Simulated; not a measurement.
# Electroresistance of NbB2/AlN/Mg, part 4 of 6

Both polarities of the barrier in NbB2/AlN/Mg, relaxed and compared. The lower electrode is NbB2 AlB2(0001), the upper one Mg hcp(0001); the barrier is AlN zinc blende(111) (whole bilayers). In the first transport cell, after relaxation, the nearest pair of electrode and barrier is B–N at 1.58 Å, along the normal, at the lower face and Mg–Al at 3.15 Å, at a slant, at the upper one. All share a net of side 3.11 Å, which strains the lower electrode by +0.0 %, the upper one by -2.5 % and the barrier by +0.0 %, against typed lattice constants near PBE's. The first steps treat the bulk electrodes alone.

PBE DFT, plane waves, PAW files (the session's first sound run).

So far. Step 4 (Relaxing the interfaces, box 40.7 Å, polarity N face on …): The largest force component on a free atom ends at 0.033 eV/Å. At one or more of this run's solves the program warned of density in the dipole ramp over its bound, where dipole, forces and levels can be off. Step 5 (Transmission over a wide range of energy, polarity N …): At the Fermi level the transmission is 0.0017, as a zone mean for one spin on this coarse mesh.

## (6) Conductance, polarity N face on the lower electrode, gap between the electrodes 12.66 Å

Level of this step: PBE DFT, plane waves, PAW files; ballistic transmission by layer matching between semi-infinite leads.

The conductance needs T(E) within ten thermal energies of the Fermi level, on steps under 1.5 kT, and a finer mesh (30×30), since the current can rest on few wavevectors.

Input file input.yaml:

```yaml
crystal:
  lattice:
    - [3.11, 0.0, 0.0]
    - [-1.555, 2.6933390058, 0.0]
    - [0.0, 0.0, 76.0149701632]
  atoms:
    - { symbol: B, position: [0.33333333, 0.66666667, 0.0920871242] }
    - { symbol: B, position: [0.66666667, 0.33333333, 0.0920871242] }
    - { symbol: Nb, position: [0.0, 0.0, 0.1139894795] }
    - { symbol: B, position: [0.33333333, 0.66666667, 0.1358918349] }
    - { symbol: B, position: [0.66666667, 0.33333333, 0.1358918349] }
    - { symbol: Nb, position: [0.0, 0.0, 0.1577941902] }
    - { symbol: B, position: [0.33333333, 0.66666667, 0.1796965455] }
    - { symbol: B, position: [0.66666667, 0.33333333, 0.1796965455] }
    - { symbol: Nb, position: [0.0, 0.0, 0.2015989008] }
    - { symbol: B, position: [0.33333333, 0.66666667, 0.2235012561] }
    - { symbol: B, position: [0.66666667, 0.33333333, 0.2235012561] }
    - { symbol: Nb, position: [0.0, 0.0, 0.2454036114] }
    - { symbol: B, position: [0.33333333, 0.66666667, 0.2673059667] }
    - { symbol: B, position: [0.66666667, 0.33333333, 0.2673059667] }
    - { symbol: Nb, position: [0.0, 0.0, 0.2892083221] }
    - { symbol: B, position: [0.33333333, 0.66666667, 0.3111106774] }
    - { symbol: B, position: [0.66666667, 0.33333333, 0.3111106774] }
    - { symbol: Nb, position: [0.0, 0.0, 0.3330130327] }
    - { symbol: B, position: [0.33333333, 0.66666667, 0.354915388] }
    - { symbol: B, position: [0.66666667, 0.33333333, 0.354915388] }
    - { symbol: Nb, position: [0.0, 0.0, 0.3768177433] }
    - { symbol: B, position: [0.33333333, 0.66666667, 0.401603924] }
    - { symbol: B, position: [0.66666667, 0.33333333, 0.395124563] }
    - { symbol: "N", position: [0.33333333, 0.66666667, 0.4224029751] }
    - { symbol: Al, position: [0.66666667, 0.33333333, 0.430131218] }
    - { symbol: "N", position: [0.66666667, 0.33333333, 0.455265856] }
    - { symbol: Al, position: [0.0, 0.0, 0.4635816001] }
    - { symbol: "N", position: [0.0, 0.0, 0.4887202635] }
    - { symbol: Al, position: [0.33333333, 0.66666667, 0.4970102672] }
    - { symbol: "N", position: [0.33333333, 0.66666667, 0.5221739405] }
    - { symbol: Al, position: [0.66666667, 0.33333333, 0.5309175622] }
    - { symbol: Mg, position: [0.0, 0.0, 0.5649640363] }
    - { symbol: Mg, position: [0.33333333, 0.66666667, 0.5992113899] }
    - { symbol: Mg, position: [0.0, 0.0, 0.633511555] }
    - { symbol: Mg, position: [0.33333333, 0.66666667, 0.6678117201] }
    - { symbol: Mg, position: [0.0, 0.0, 0.7021118852] }
    - { symbol: Mg, position: [0.33333333, 0.66666667, 0.7364120503] }
    - { symbol: Mg, position: [0.0, 0.0, 0.7707122154] }
    - { symbol: Mg, position: [0.33333333, 0.66666667, 0.8050123805] }
    - { symbol: Mg, position: [0.0, 0.0, 0.8393125456] }
    - { symbol: Mg, position: [0.33333333, 0.66666667, 0.8736127107] }
    - { symbol: Mg, position: [0.0, 0.0, 0.9079128758] }
kpoints:
  mp_grid: { grid: [12, 12, 1] }
scf:
  occupations: { method: fermi_dirac, width: 0.1 }
  max_iter: 150
hamiltonian:
  xc: pbe
output:
  transmission:
    kmesh: [30, 30]
    e_range: [-0.26, 0.27]
    de: 0.0375
    leads: [[9, 12], [36, 38]]
```

Started as:

```
$ dft run input.yaml --threads 4 --pin off --max-ram 12288MiB --backend cpu --events-out ev --progress --plain --runs-dir out
```

Numbers of over 12 decimals in the logs are rounded to 6 here.

What it wrote:

```text
[...]
Crystal: 42 atoms, lattice volume = 636.723 Å³
Basis set: ecut = 420 eV, 12375 PW (Γ)
Bands: 183, of which v1, the nominal top of the filled ones, is band 141 counted from 1 (140 counted from 0)
Symmetry: 6 space group operations
[...]
k-points: 19 of 144 (time reversal used)
[...]
SCF iter   1: F=—  HF=-59232.896526 eV  |F-HF|=—  |Δ(HF+E_count)|=         —  Δρ=1.19e-2  dr2=6.94e2  ethr=1.77e-3  ⟨swp⟩=15.8  Hψ=24778  notcnv=0  defer=84
[...]
SCF iter  10: F=-59231.560789 eV  HF=-59231.560789 eV  |F-HF|=3.14e-8  |Δ(HF+E_count)|=   7.20e-9  Δρ=1.63e-6  dr2=4.00e-8  ethr=3.56e-11  ⟨swp⟩=20.1  Hψ=15623  notcnv=0
SCF 1 converged in 10 iterations: F = -59231.560789 eV  dr2 = 4.00e-8
[...]
transmission: 534 of 5278 steps passed
transmission: 1056 of 5278 steps passed
[...]
transmission: 5278 of 5278 steps passed
SCF converged after 10 iterations
Free energy (F): -59231.560789 eV
[...]
Internal energy: -59231.143925 eV  (E = F + TS)
E sigma→0 (E₀):  -59231.352357 eV
Entropy (-TS):   -0.416864 eV (-9.925 meV/atom)
Fermi energy:    8.496584 eV
[...]
--- Band table (eV; the first three rows and the last of 19) ---
  k-point 0: bands = [... 137 lower, 7.2925, 7.3842, 7.5339, 7.5339, 7.8129, 8.0080, 8.0080, 8.0139, ... 38 higher]
  k-point 1: bands = [... 137 lower, 7.4054, 7.4642, 7.8478, 7.9140, 7.9523, 8.1561, 8.1932, 8.4095, ... 38 higher]
  k-point 2: bands = [... 137 lower, 7.7570, 7.8837, 7.9099, 8.0619, 8.3098, 8.3413, 8.4573, 8.5598, ... 38 higher]
  k-point 18: bands = [... 137 lower, 8.5293, 8.6072, 8.6845, 8.6929, 8.7052, 8.8040, 8.9113, 8.9887, ... 38 higher]
--- Transmission ---
  basis      : 73 plane waves across, 58 finite elements along
  points     : 91, standing for a mesh of 30 x 30
  filling    : by the input's occupations and mesh, since the crystals that have channels conduct as metals do. If one of these is a semiconductor, that mesh has misplaced its level
[...]
filled         : 17.1 meV under the level at which it is neutral
    channels       : 1.345556e0 a spin
    conductance    : 1.2388e15 S/m² at 300 K; may be off by some 0.0 % by where its bands' edges are placed, 5.6 % from the k-mesh, 0.6 % from the distance to neutral
    slowest decay  : 0.0456 /Å at (0.3333, 0.3333)
[...]
filled         : 19.4 meV under the level at which it is neutral
    channels       : 8.677778e-1 a spin
[...]
slowest decay  : 0.0075 /Å at (0.3667, 0.0667)
  junction   : crystal 0 to crystal 1, 18.91 to 51.37 Å
    transmission   : 9.206658e-4 a spin
    conductance    : 1.1709e12 S/m² at 300 K (1.4553e12 on every other point, 1.1613e12 on every other energy)
    error estimate : 0.8 % from the energy spacing and 0.6 % from band edges of the leads and from resonances (wavevectors taken as independent; lower de), 27.8 % from the k-mesh, 80.7 % from the steps of its leads' Hamiltonians or their offsets (lay more layers), 12.4 % from the distance to neutral
    resistance     : 8.5305e-1 Ω µm² beyond half of each lead's own
```

Run time: 3.4 min. Hardware: 4 threads of Intel Xeon Platinum 8223CL at 3.00GHz (Skylake/Cascade Lake), shared host; peak memory 3.4 GiB; 11 min of CPU time.

This step gave:

| Property | Result |
| --- | --- |
| transmission at the Fermi level (a spin, zone mean) | 9.21e-4 |
| channels of the lower lead | 1.346 |
| channels of the upper lead | 0.8678 |
| ballistic conductance of the lower lead | 1.24e15 S/m² |
| ballistic conductance of the upper lead | 7.96e14 S/m² |
| junction conductance | 1.17e12 S/m² |
| error estimates by source, in the log's order | 0.8, 0.6, 27.8, 80.7, 12.4 % |
| resistance-area product beyond the leads | 0.8530 Ω um² |

One spin. Transmission, zone mean against energy, zero at the Fermi level:

```csv
energy (eV),"transmission, zone mean"
-0.260,8.2e-4
-0.223,9.4e-4
-0.185,0.00121
-0.147,0.00155
-0.110,0.00555
-0.072,0.00238
-0.035,0.00132
0.003,9.2e-4
0.040,7.5e-4
0.077,0.00108
0.115,9.8e-4
0.152,6.4e-4
0.190,5.8e-4
0.228,8.2e-4
0.265,5.4e-4
```

One spin. Table of open channels, zone mean by energy, zero at the Fermi level:

```csv
energy (eV),lower lead,upper lead
-0.260,1.15,0.821
-0.223,1.15,0.794
-0.185,1.19,0.854
-0.147,1.25,0.881
-0.110,1.32,0.888
-0.072,1.33,0.861
-0.035,1.29,0.854
0.003,1.35,0.868
0.040,1.34,0.854
0.077,1.39,0.894
0.115,1.42,0.914
0.152,1.46,0.874
0.190,1.44,0.901
0.228,1.49,0.941
0.265,1.56,0.954
```

Transmission over k1 and k2. At 0.0025 eV from the Fermi level.

Ten even steps from '0' (0.00 × 1e-2) to '9' (1.44 × 1e-2), each cell a mean:
```
100001000001000008920000000189
300000000000100002520000000025
000000000000000000000000000000
001000000000000000110000000000
000000000000000000000000000000
000000000000000000000000000000
000000000000000000000000000000
000000000000000000000000000030
201000000000022100000000010189
300000000000142320000000000034
000000000000150414000000000000
121000000000013114100000000000
398001000000001323100000000000
035101000000000000000000000010
000000000000000000000000000000
000000000000000000000000000000
000000000000000000000000000000
000000000001100000000000000010
000000000000000000000000000000
230000000001310000100000000000
397000000003970000010000010000
027100000000370004100000000140
```
Columns: k1 (b1) from -0.5 to 0.467; rows upwards: k2 (b2) from -0.5 to 0.467.

G = 1.2e12 S/m² (1/G = 0.854 Ω µm²). The largest error estimate is 81 %, from the leads' potential steps. In the worse lead the potential repeats within 32 meV, which the program flags as too much for a lead, so G carries that doubt. By hand, Landauer's formula with T at one energy: G = (e²/h) ΣT / A = 3.874e-5 S × 0.00184 / 8.376 Å² = 8.5e11 S/m², with T summed over both spins. The printed value averages T over the Fermi window and is 1.4 times this.

## (7) Relaxation, box 40.4 Å, polarity Al face on the lower electrode

This step: PBE DFT, plane waves, PAW files.

System of this step: NbB2/AlN/Mg. The cell holds 18 atoms: 2 Nb, 4 B, 4 Al, 4 N and 4 Mg. Its edges and angles: a = 3.110 Å, b = 3.110 Å, c = 40.430 Å, α = 90.0°, β = 90.0°, γ = 120.0°. Vacuum lies along c.

The new interface needs a relaxation of its own, since bond lengths at the faces set the dipole and the overlap. A short slab in vacuum serves: only the barrier and the layers next to it are taken over, and later cells can add or drop layers in the barrier's middle. The dipole correction removes the field that unlike faces would set up across the vacuum.

Input file input.yaml:

```yaml
crystal:
  lattice:
    - [3.11, 0.0, 0.0]
    - [-1.555, 2.6933390058, 0.0]
    - [0.0, 0.0, 40.4301321866]
  atoms:
    - { symbol: Nb, position: [0.0, 0.0, 0.1978722197] }
    - { symbol: B, position: [0.33333333, 0.66666667, 0.2389307053] }
    - { symbol: B, position: [0.66666667, 0.33333333, 0.2389307053] }
    - { symbol: Nb, position: [0.0, 0.0, 0.2799891909] }
    - { symbol: B, position: [0.33333333, 0.66666667, 0.3210476765] }
    - { symbol: B, position: [0.66666667, 0.33333333, 0.3210476765] }
    - { symbol: Al, position: [0.0, 0.0, 0.3482551067] }
    - { symbol: "N", position: [0.66666667, 0.33333333, 0.3639678117] }
    - { symbol: Al, position: [0.66666667, 0.33333333, 0.4111059266] }
    - { symbol: "N", position: [0.33333333, 0.66666667, 0.4268186316] }
    - { symbol: Al, position: [0.33333333, 0.66666667, 0.4739567465] }
    - { symbol: "N", position: [0.0, 0.0, 0.4896694515] }
    - { symbol: Al, position: [0.0, 0.0, 0.5368075665] }
    - { symbol: "N", position: [0.66666667, 0.33333333, 0.5525202714] }
    - { symbol: Mg, position: [0.66666667, 0.33333333, 0.606193111] }
    - { symbol: Mg, position: [0.0, 0.0, 0.6715046674] }
    - { symbol: Mg, position: [0.66666667, 0.33333333, 0.7368162239] }
    - { symbol: Mg, position: [0.0, 0.0, 0.8021277803] }
kpoints:
  mp_grid: { grid: [8, 8, 1] }
scf:
  occupations: { method: fermi_dirac, width: 0.1 }
  max_iter: 150
hamiltonian:
  xc: pbe
efield:
  axis: 3
  dipole_correction: true
relax:
  f_tol: 0.04
  max_steps: 90
output:
  forces: true
```

What it wrote:

```text
[...]
Crystal: 18 atoms, lattice volume = 338.654 Å³
Basis set: ecut = 420 eV, 6567 PW (Γ), exchange–correlation on 48×48×576 points (8 copies of the dense FFT grid, shifted against one another)
Bands: 73, of which v1, the nominal top of the filled ones, is band 55 counted from 1 (54 counted from 0)
Symmetry: 6 space group operations
[...]
k-points: 10 of 64 (time reversal used)
[...]
SCF iter   1: F=—  HF=-21117.472390 eV  |F-HF|=—  |Δ(HF+E_count)|=         —  Δρ=6.48e-3  dr2=8.30e0  ethr=1.77e-3  p=0.051 e·Å  D=2.74e-2 V/Å  ΔV_dip=-1.11 eV  dr2_dipole=4.19e0  V_vac-E_F(+/−)=3.78/4.88 eV  ⟨swp⟩=14.9  Hψ=4956  notcnv=0  defer=17
[...]
SCF iter   8: F=-21117.319352 eV  HF=-21117.319359 eV  |F-HF|=6.62e-6  |Δ(HF+E_count)|=   4.70e-7  Δρ=2.40e-5  dr2=7.74e-6  ethr=3.64e-8  p=0.039 e·Å  D=2.10e-2 V/Å  ΔV_dip=-0.85 eV  dr2_dipole=1.18e-7  V_vac-E_F(+/−)=3.68/4.53 eV  ⟨swp⟩=3.3  Hψ=2500  notcnv=0
[...]
SCF 1 converged in 8 iterations: F = -21117.319352 eV  dr2 = 7.74e-6
[...]
relax step   1: F+E_penalty+E_count = -21117.31935216 eV  Δ(F+E_penalty+E_count) = +0.000e0 eV  max|allowed force component| = 5.438e0 eV/Å  Δτ_max = 0.0000 Å  (8 SCF iters, dr2 threshold 4.00e-5 eV, accepted)
[...]
SCF iter   1: F=—  HF=-21119.316191 eV  |F-HF|=—  |Δ(HF+E_count)|=         —  Δρ=1.50e-2  dr2=4.96e0  ethr=3.10e-3  p=0.039 e·Å  D=2.10e-2 V/Å  ΔV_dip=-0.85 eV  dr2_dipole=8.72e-1  V_vac-E_F(+/−)=3.70/4.55 eV  ⟨swp⟩=6.1  Hψ=2217  notcnv=0  defer=25
[...]
SCF iter   7: F=-21118.908061 eV  HF=-21118.908078 eV  |F-HF|=1.75e-5  |Δ(HF+E_count)|=   1.22e-5  Δρ=6.35e-5  dr2=2.38e-5  ethr=7.74e-8  p=0.031 e·Å  D=1.66e-2 V/Å  ΔV_dip=-0.67 eV  dr2_dipole=3.51e-6  V_vac-E_F(+/−)=3.67/4.34 eV  ⟨swp⟩=4.1  Hψ=2135  notcnv=0
[...]
SCF 2 converged in 7 iterations: F = -21118.908061 eV  dr2 = 2.38e-5
[...]
relax step   2: F+E_penalty+E_count = -21118.90806060 eV  Δ(F+E_penalty+E_count) = -1.589e0 eV  max|allowed force component| = 2.760e0 eV/Å  Δτ_max = 0.1983 Å  (7 SCF iters, dr2 threshold 1.00e-4 eV, accepted)
[...]
SCF iter   6: F=-21119.731911 eV  HF=-21119.731953 eV  |F-HF|=4.12e-5  |Δ(HF+E_count)|=   2.47e-5  Δρ=7.07e-5  dr2=4.47e-5  ethr=9.09e-8  p=0.032 e·Å  D=1.70e-2 V/Å  ΔV_dip=-0.69 eV  dr2_dipole=1.34e-5  V_vac-E_F(+/−)=3.67/4.36 eV  ⟨swp⟩=3.4  Hψ=2760  notcnv=0
[...]
SCF 3 converged in 6 iterations: F = -21119.731911 eV  dr2 = 4.47e-5
relax step   3: F+E_penalty+E_count = -21119.73191143 eV  Δ(F+E_penalty+E_count) = -8.239e-1 eV  max|allowed force component| = 2.511e0 eV/Å  Δτ_max = 0.1922 Å  (6 SCF iters, dr2 threshold 1.00e-4 eV, accepted)
[...]
relax step   4: F+E_penalty+E_count = -21120.35595146 eV  Δ(F+E_penalty+E_count) = -6.240e-1 eV  max|allowed force component| = 1.875e0 eV/Å  Δτ_max = 0.1947 Å  (7 SCF iters, dr2 threshold 1.00e-4 eV, accepted)
[...]
relax step   5: F+E_penalty+E_count = -21120.66738076 eV  Δ(F+E_penalty+E_count) = -3.114e-1 eV  max|allowed force component| = 4.450e-1 eV/Å  Δτ_max = 0.1944 Å  (6 SCF iters, dr2 threshold 1.00e-4 eV, accepted)
[...]
relax step   6: F+E_penalty+E_count = -21120.81113228 eV  Δ(F+E_penalty+E_count) = -1.438e-1 eV  max|allowed force component| = 4.657e-1 eV/Å  Δτ_max = 0.2000 Å  (8 SCF iters, dr2 threshold 1.24e-5 eV, accepted)
[...]
relax step   7: F+E_penalty+E_count = -21120.83556303 eV  Δ(F+E_penalty+E_count) = -2.443e-2 eV  max|allowed force component| = 4.740e-1 eV/Å  Δτ_max = 0.1441 Å  (7 SCF iters, dr2 threshold 1.36e-5 eV, accepted)
[...]
relax step   8: F+E_penalty+E_count = -21120.84952162 eV  Δ(F+E_penalty+E_count) = -1.396e-2 eV  max|allowed force component| = 6.776e-2 eV/Å  Δτ_max = 0.0391 Å  (5 SCF iters, dr2 threshold 1.00e-4 eV, accepted)
SCF iter   1: F=—  HF=-21120.850312 eV  |F-HF|=—  |Δ(HF+E_count)|=         —  Δρ=5.06e-4  dr2=1.66e-2  ethr=7.81e-5  p=0.033 e·Å  D=1.78e-2 V/Å  ΔV_dip=-0.72 eV  dr2_dipole=2.24e-2  V_vac-E_F(+/−)=3.68/4.40 eV  ⟨swp⟩=3.1  Hψ=1362  notcnv=0  defer=45
[...]
SCF iter   7: F=-21120.850415 eV  HF=-21120.850415 eV  |F-HF|=3.10e-8  |Δ(HF+E_count)|=   1.40e-9  Δρ=3.19e-6  dr2=6.68e-8  ethr=9.09e-11  p=0.033 e·Å  D=1.78e-2 V/Å  ΔV_dip=-0.72 eV  dr2_dipole=1.76e-9  V_vac-E_F(+/−)=3.67/4.39 eV  ⟨swp⟩=5.1  Hψ=2501  notcnv=0
[...]
SCF 9 converged in 7 iterations: F = -21120.850415 eV  dr2 = 6.68e-8
relax step   9: F+E_penalty+E_count = -21120.85041468 eV  Δ(F+E_penalty+E_count) = -8.931e-4 eV  max|allowed force component| = 3.236e-2 eV/Å  Δτ_max = 0.0225 Å  (7 SCF iters, accepted)
SCF converged after 7 iterations
Free energy (F): -21120.850415 eV
[...]
Internal energy: -21120.698813 eV  (E = F + TS)
E sigma→0 (E₀):  -21120.774614 eV
Entropy (-TS):   -0.151602 eV (-8.422 meV/atom)
Fermi energy:    5.332431 eV
Dipole field:    D = 0.017742 V/Å  (p = 0.033204 e·Å, saw-weighted, corrected)
Work function:   Φ+ = 3.6738 eV   Φ− = 4.3906 eV
[...]
--- Forces (eV/Å), atoms counted from 1 ---
  atom   1  Nb    -0.00000000    -0.00000000    -0.03236622
  atom   2  B      0.00000000    -0.00000000     0.00983874
  atom   3  B     -0.00000000     0.00000000     0.01377688
  atom   4  Nb     0.00000000     0.00000000     0.01174564
  atom   5  B      0.00000000     0.00000000     0.00283092
  atom   6  B      0.00000000     0.00000000     0.00546590
  atom   7  Al     0.00000000     0.00000000    -0.01558587
  atom   8  N      0.00000000    -0.00000000     0.00282988
  atom   9  Al     0.00000000     0.00000000    -0.01633257
  atom  10  N      0.00000000    -0.00000000     0.01289581
  atom  11  Al     0.00000000     0.00000000    -0.01258090
  atom  12  N     -0.00000000    -0.00000000     0.01252147
  atom  13  Al     0.00000000     0.00000000    -0.00589467
  atom  14  N      0.00000000    -0.00000000     0.01893120
  atom  15  Mg     0.00000000     0.00000000    -0.01899707
  atom  16  Mg     0.00000000    -0.00000000     0.01211570
  atom  17  Mg     0.00000000     0.00000000     0.00143853
  atom  18  Mg     0.00000000    -0.00000000    -0.00274729
  max |Σ_I F_I| component: 1.14e-4 eV/Å
--- Relaxed structure (9 steps of the walk, 9 accepted, 0 SCFs on fresh bases) ---
  F+E_penalty+E_count = -21120.85041468 eV   max|allowed force component| = 3.236e-2 eV/Å
  atoms:
    - { symbol: Nb, position: [-5.875294564379131e-17, 2.8783559905348323e-17, 0.185600] }
    - { symbol: B, position: [0.333333, 0.666667, 0.222317] }
    - { symbol: B, position: [0.666667, 0.333333, 0.222098] }
    - { symbol: Nb, position: [-6.320410334545478e-17, 2.8783559905348323e-17, 0.263091] }
    - { symbol: B, position: [0.333333, 0.666667, 0.305324] }
    - { symbol: B, position: [0.666667, 0.333333, 0.304426] }
    - { symbol: Al, position: [-3.7665114424932105e-17, 2.8783559905348323e-17, 0.357899] }
    - { symbol: N, position: [0.666667, 0.333333, 0.374416] }
    - { symbol: Al, position: [0.666667, 0.333333, 0.422160] }
    - { symbol: N, position: [0.333333, 0.666667, 0.437229] }
    - { symbol: Al, position: [0.333333, 0.666667, 0.484930] }
    - { symbol: N, position: [-3.701944433256321e-17, 2.8783559905348323e-17, 0.499985] }
    - { symbol: Al, position: [-3.640951954015705e-17, 2.878355990534833e-17, 0.547757] }
    - { symbol: N, position: [0.666667, 0.333333, 0.562386] }
    - { symbol: Mg, position: [0.666667, 0.333333, 0.612829] }
[...]
- { symbol: Mg, position: [0.666667, 0.333333, 0.737545] }
[...]
```

It took 36 s on 4 threads; peak memory 0.96 GiB; 2.3 min of CPU time.

The steps of the relaxation:

```csv
step,energy less that of the first step (eV),largest force component (eV/Å)
1,0.0000,5.4382
2,-1.5887,2.7602
3,-2.4126,2.5105
4,-3.0366,1.8752
5,-3.3480,0.4450
6,-3.4918,0.4657
7,-3.5162,0.4740
8,-3.5302,0.0678
9,-3.5311,0.0324
```

The run keeps the 6 symmetry operations that it works with, so distortions that break them were not tested.

The atoms that moved most (Å):

```csv
atom,dx,dy,dz,length
Nb4,0.000,0.000,-0.683,0.683
B3,0.000,0.000,-0.681,0.681
B6,0.000,0.000,-0.672,0.672
B2,0.000,0.000,-0.672,0.672
B5,0.000,0.000,-0.636,0.636
Nb1,0.000,0.000,-0.496,0.496
Al9,0.000,0.000,0.447,0.447
Al11,0.000,0.000,0.444,0.444
```

Numbers from this step:

* free energy: -21120.8504 eV
* Fermi energy: 5.332 eV

The largest force component on a free atom ends at 0.032 eV/Å. At one or more of this run's solves the program warned of density in the dipole ramp over its bound, where dipole, forces and levels can be off.

[end of part 4 of 6]

[Logs are printed without paths, hosts, clocks, repeated set-up lines and the standing remarks that a program may print on its own settings, such as how far it seeks lower states.]

[Hosts, paths, dates, database ids (printed as entryN), source tags and the programs' standing remarks are cut or masked in the printed files.]
